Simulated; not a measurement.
# GaSb monolayer: energy less the reference against strain, fitted and tested on a withheld row

System: GaSb monolayer, 1 Ga and 1 Sb in the cell. From the study “GaSb monolayer: modes against biaxial strain in the plane of the sheet”.

Method: DFT LDA, scalar-relativistic, plane waves, PAW; PAW set soft_1. Settings shared by all rows: cutoff 420 eV, 9×9×1 k-mesh. At strain (%) 5 the gap on the mesh is under 0.05 eV, where mesh and smearing no longer suit, so this member is left out. Spin-orbit coupling is left out, which can matter for the heavy elements here. The starting cell was built on a prototype and not taken from a measurement. The PAW files were made for PBE; the program adapts parts of them to the functional of the run, but their partial waves stay those of PBE, an approximation that was not tested in this session. Only the zone centre was solved, so an instability at another wavevector cannot show here.

Energies are extrapolated to zero smearing, and E0 is that at rest; members with a gap under 0.05 eV are left out; the cell is clamped and the atoms are relaxed.

The table, with one value held back:

| strain (%) | energy less the reference (meV/atom) |
| --- | --- |
| -3 | 27.62 |
| -2 | 12.08 |
| -1 | 2.97 |
| 0 | 0.00 |
| 1 | 2.86 |
| 2 | 11.18 |
| 3 | 24.56 |
| 4 | ? |

Q: Choose a law, fit it, and give the withheld energy less the reference (strain = 4 %).

**Law.** Counted from rest, the energy starts with the square of the strain, and a cubic term holds the first anharmonic part. In symbols, E = c2 x² + c3 x³, x in %, with energy less the reference in meV/atom.

**Fit.** Least squares on 6 rows gives c2 = 2.9005 and c3 = -0.056631.

| strain (%) | computed | fit | computed − fit |
| --- | --- | --- | --- |
| -3 | 27.62 | 27.634 | -0.014 |
| -2 | 12.08 | 12.055 | 0.025 |
| -1 | 2.97 | 2.957 | 0.013 |
| 1 | 2.86 | 2.844 | 0.016 |
| 2 | 11.18 | 11.149 | 0.031 |
| 3 | 24.56 | 24.575 | -0.015 |

The cubic term is negative, so stretching costs less than compression of the same size.

**Prediction.** At strain = 4 % the law predicts 42.784 meV/atom. The computed value is 42.60 meV/atom, 0.184 below the prediction. The row lies beyond the fitted rows, so this is an extrapolation. The miss is 9.1 times the rms residual of the fit, 0.020.

Measured cost of this study's runs, whether or not they are used above (LDA, GaSb, 2 atoms, k-mesh 9×9×1, cutoff 420 eV), all on 4 threads of Arm Neoverse V1, shared host:

| run | runs | wall time |
| --- | --- | --- |
| cell relaxation | 2 | 11 to 19 s each |
| DFPT phonons | 8 | 25 to 29 s each |
| relaxation of atoms | 7 | 7.2 to 12 s each |

[Hosts, paths, dates, database ids (printed as entryN), source tags and the programs' standing remarks are cut or masked in the printed files.]
